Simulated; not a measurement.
# Ru(0001) / 3 × (3 Tc(0001), 3 Ru(0001)) / Ru(0001): do interface resistances add?, part 2 of 2

Wanted: transmission through repeats of Ru(0001) / 3 × (3 Tc(0001), 3 Ru(0001)) / Ru(0001).

unnamed code; plane-wave DFT, PBE, PAW files; ballistic transport by layer matching (Landauer), zero bias.

So far, transmission per spin nearest the Fermi level: step 2 (with 3 films) 0.942; step 3 (30 atoms, bilayers 4) 0.895.

### 4. With 5 films, bilayers 5

The stack now holds 5 films; the k-mesh follows the cell, and the energies span -0.27 to 0.27 eV.

System of this step: Ru(0001) / 5 × (3 Tc(0001), 3 Ru(0001)) / Ru(0001). The cell holds 36 atoms: 21 Ru and 15 Tc. Cell: a = 2.706 Å, b = 2.706 Å, c = 78.784 Å, α = 90.0°, β = 90.0°, γ = 120.0°. It derives from Ru and Tc. Regions: lead, 9 atoms (9 Ru); films, 27 atoms (15 Tc and 12 Ru). The structure is stacked along c, and the current runs across the ab planes.

Contents of input.yaml:

```yaml
crystal:
  lattice:
    - [2.7058, 0.0, 0.0]
    - [-1.3529, 2.3432915376, 0.0]
    - [0.0, 0.0, 78.7840484081]
  atoms:
    - { symbol: Ru, position: [0.3333333333, 0.6666666667, 0.0135874586] }
    - { symbol: Ru, position: [0.6666666667, 0.3333333333, 0.0407623759] }
    - { symbol: Ru, position: [0.3333333333, 0.6666666667, 0.0679372932] }
    - { symbol: Ru, position: [0.6666666667, 0.3333333333, 0.0951122105] }
    - { symbol: Tc, position: [0.3333333333, 0.6666666667, 0.1230105604] }
    - { symbol: Tc, position: [0.6666666667, 0.3333333333, 0.1516323429] }
    - { symbol: Tc, position: [0.3333333333, 0.6666666667, 0.1802541253] }
    - { symbol: Ru, position: [0.6666666667, 0.3333333333, 0.2081524752] }
[... 24 atom lines left out ...]
    - { symbol: Ru, position: [0.3333333333, 0.6666666667, 0.9048877895] }
    - { symbol: Ru, position: [0.6666666667, 0.3333333333, 0.9320627068] }
    - { symbol: Ru, position: [0.3333333333, 0.6666666667, 0.9592376241] }
    - { symbol: Ru, position: [0.6666666667, 0.3333333333, 0.9864125414] }
kpoints:
  mp_grid: { grid: [16, 16, 1] }
hamiltonian:
  xc: pbe
scf:
  occupations: { method: fermi_dirac, width: 0.1 }
output:
  transmission:
    leads: [[0, 2]]
    kmesh: [30, 30]
    e_range: [-0.27, 0.27]
    de: 0.036
  write_potential: true
  write_density: true
  volumetric_format: npy
```

Command:

```console
$ dft run input.yaml --threads 4 --pin off --max-ram 8192MiB --backend cpu --events-out ev --progress --plain --runs-dir out
```

It took 14 min on 4 threads of Arm Neoverse V2, shared host; peak memory 6.7 GiB.

This step gave:

| Quantity | Value |
| --- | --- |
| free energy | -204423.9869 eV |
| energy at zero smearing | -204423.4500 eV |
| Fermi energy | 23.05 eV |
| step of the lead's potential | 19 meV |
| estimated errors of the lead's conductance | 0, 3.7, 0.1 % (band edges, k-mesh, distance from neutral) |
| conductance of the junction | 1.06e15 S/m² |
| junction conductance per cell | 0.8637 G₀ |
| estimated errors of the junction's conductance | 0.1, 26.9, 5.2, 72, 0.1 % (energy step, band edges, k-mesh, leads' steps, distance from neutral) |
| area resistance that the stack adds (contact term taken off, spin by spin) | 0.3564 fΩ m² |

Per spin. Transmission, zone mean against energy, zero at the Fermi level:

```csv
energy (eV),"transmission, zone mean"
-0.270,0.790
-0.234,0.789
-0.198,0.811
-0.162,0.800
-0.126,0.758
-0.090,0.790
-0.054,0.834
-0.018,0.896
0.018,0.863
0.054,0.880
0.090,0.853
0.126,0.795
0.162,0.816
0.198,0.802
0.234,0.751
0.270,0.747
```

The conductance of the junction is 1.1e15 S/m², 1.4 % under the 1.1e15 S/m² of the last finished run, within the error estimates, leads' steps apart, of 5.4 and 27 %. The estimate from the leads' steps, 72 %, is larger still.

### 5. All levels side by side

Times are for 4 threads of Arm Neoverse V2, shared host. Results by setting:

```csv
no.,bilayers,"area resistance that the stack adds (contact term taken off, spin by spin) (fΩ m²)",conductance of the junction (S/m²),time,memory (GiB)
1,3,0.3094,1.11e15,9.5 min,3.3
2,4,0.3434,1.07e15,9.4 min,5.0
3,5,0.3564,1.06e15,14 min,6.7
```

### 6. With 4 films

A repeat with other settings, which the program refuses.

This step: plane-wave DFT, PBE, PAW files; ballistic transport by layer matching (Landauer), zero bias; changed: hamiltonian.pseudopotentials = {"kind": "nc"}, basis.ecutrho_ratio = 12.

System of this step: Ru(0001) / 4 × (3 Tc(0001), 3 Ru(0001)) / Ru(0001). The cell holds 30 atoms: 18 Ru and 12 Tc. Its edges and angles: a = 2.706 Å, b = 2.706 Å, c = 65.596 Å, α = 90.0°, β = 90.0°, γ = 120.0°. It derives from Ru and Tc. Regions: lead, 9 atoms (9 Ru); films, 21 atoms (12 Tc and 9 Ru). The structure is stacked along c, and the current runs across the ab planes.

Contents of input.yaml:

```yaml
crystal:
  lattice:
    - [2.7058, 0.0, 0.0]
    - [-1.3529, 2.3432915376, 0.0]
    - [0.0, 0.0, 65.5963787265]
  atoms:
    - { symbol: Ru, position: [0.3333333333, 0.6666666667, 0.0163191173] }
    - { symbol: Ru, position: [0.6666666667, 0.3333333333, 0.048957352] }
    - { symbol: Ru, position: [0.3333333333, 0.6666666667, 0.0815955866] }
    - { symbol: Ru, position: [0.6666666667, 0.3333333333, 0.1142338212] }
    - { symbol: Tc, position: [0.3333333333, 0.6666666667, 0.1477409292] }
    - { symbol: Tc, position: [0.6666666667, 0.3333333333, 0.1821169106] }
    - { symbol: Tc, position: [0.3333333333, 0.6666666667, 0.216492892] }
    - { symbol: Ru, position: [0.6666666667, 0.3333333333, 0.25] }
[... 18 atom lines left out ...]
    - { symbol: Ru, position: [0.3333333333, 0.6666666667, 0.8857661788] }
    - { symbol: Ru, position: [0.6666666667, 0.3333333333, 0.9184044134] }
    - { symbol: Ru, position: [0.3333333333, 0.6666666667, 0.951042648] }
    - { symbol: Ru, position: [0.6666666667, 0.3333333333, 0.9836808827] }
kpoints:
  mp_grid: { grid: [16, 16, 1] }
hamiltonian:
  xc: pbe
  pseudopotentials: { kind: nc }
scf:
  occupations: { method: fermi_dirac, width: 0.1 }
output:
  transmission:
    leads: [[0, 2]]
    kmesh: [30, 30]
    e_range: [-0.27, 0.27]
    de: 0.036
  write_potential: true
  write_density: true
  volumetric_format: npy
basis:
  ecutrho_ratio: 12
```

It took 4.3 s on 4 threads; peak memory 0.66 GiB.

The program refused the input before any cycle.

### 7. Outcome

```json
{"area resistance, 3 films": "0.309 fΩ m²", "area resistance, 4 films": "0.343 fΩ m²", "area resistance, 5 films": "0.356 fΩ m²"}
```

The stack adds 0.31 fΩ m² with 3 films and 0.36 fΩ m² with 5. From 4 films on no step exceeds the two runs' error estimates together, so further interfaces add little that these runs resolve. Atoms sit on ideal sites and aren't relaxed. The program's error estimates for the conductances, leads' steps apart, run from 5.3 to 27 %. The program's estimate of the error from the leads' steps alone runs to 129 %, although the steps are small; only longer leads would test it. Tc(0001) is compressed by 1.2 % in plane to fit Ru(0001), at its own atomic volume.

[Logs are printed without paths, hosts, clocks, repeated set-up lines and the standing remarks that a program may print on its own settings, such as how far it seeks lower states.]

[Hosts, paths, dates, database ids (printed as entryN), source tags and the programs' standing remarks are cut or masked in the printed files.]
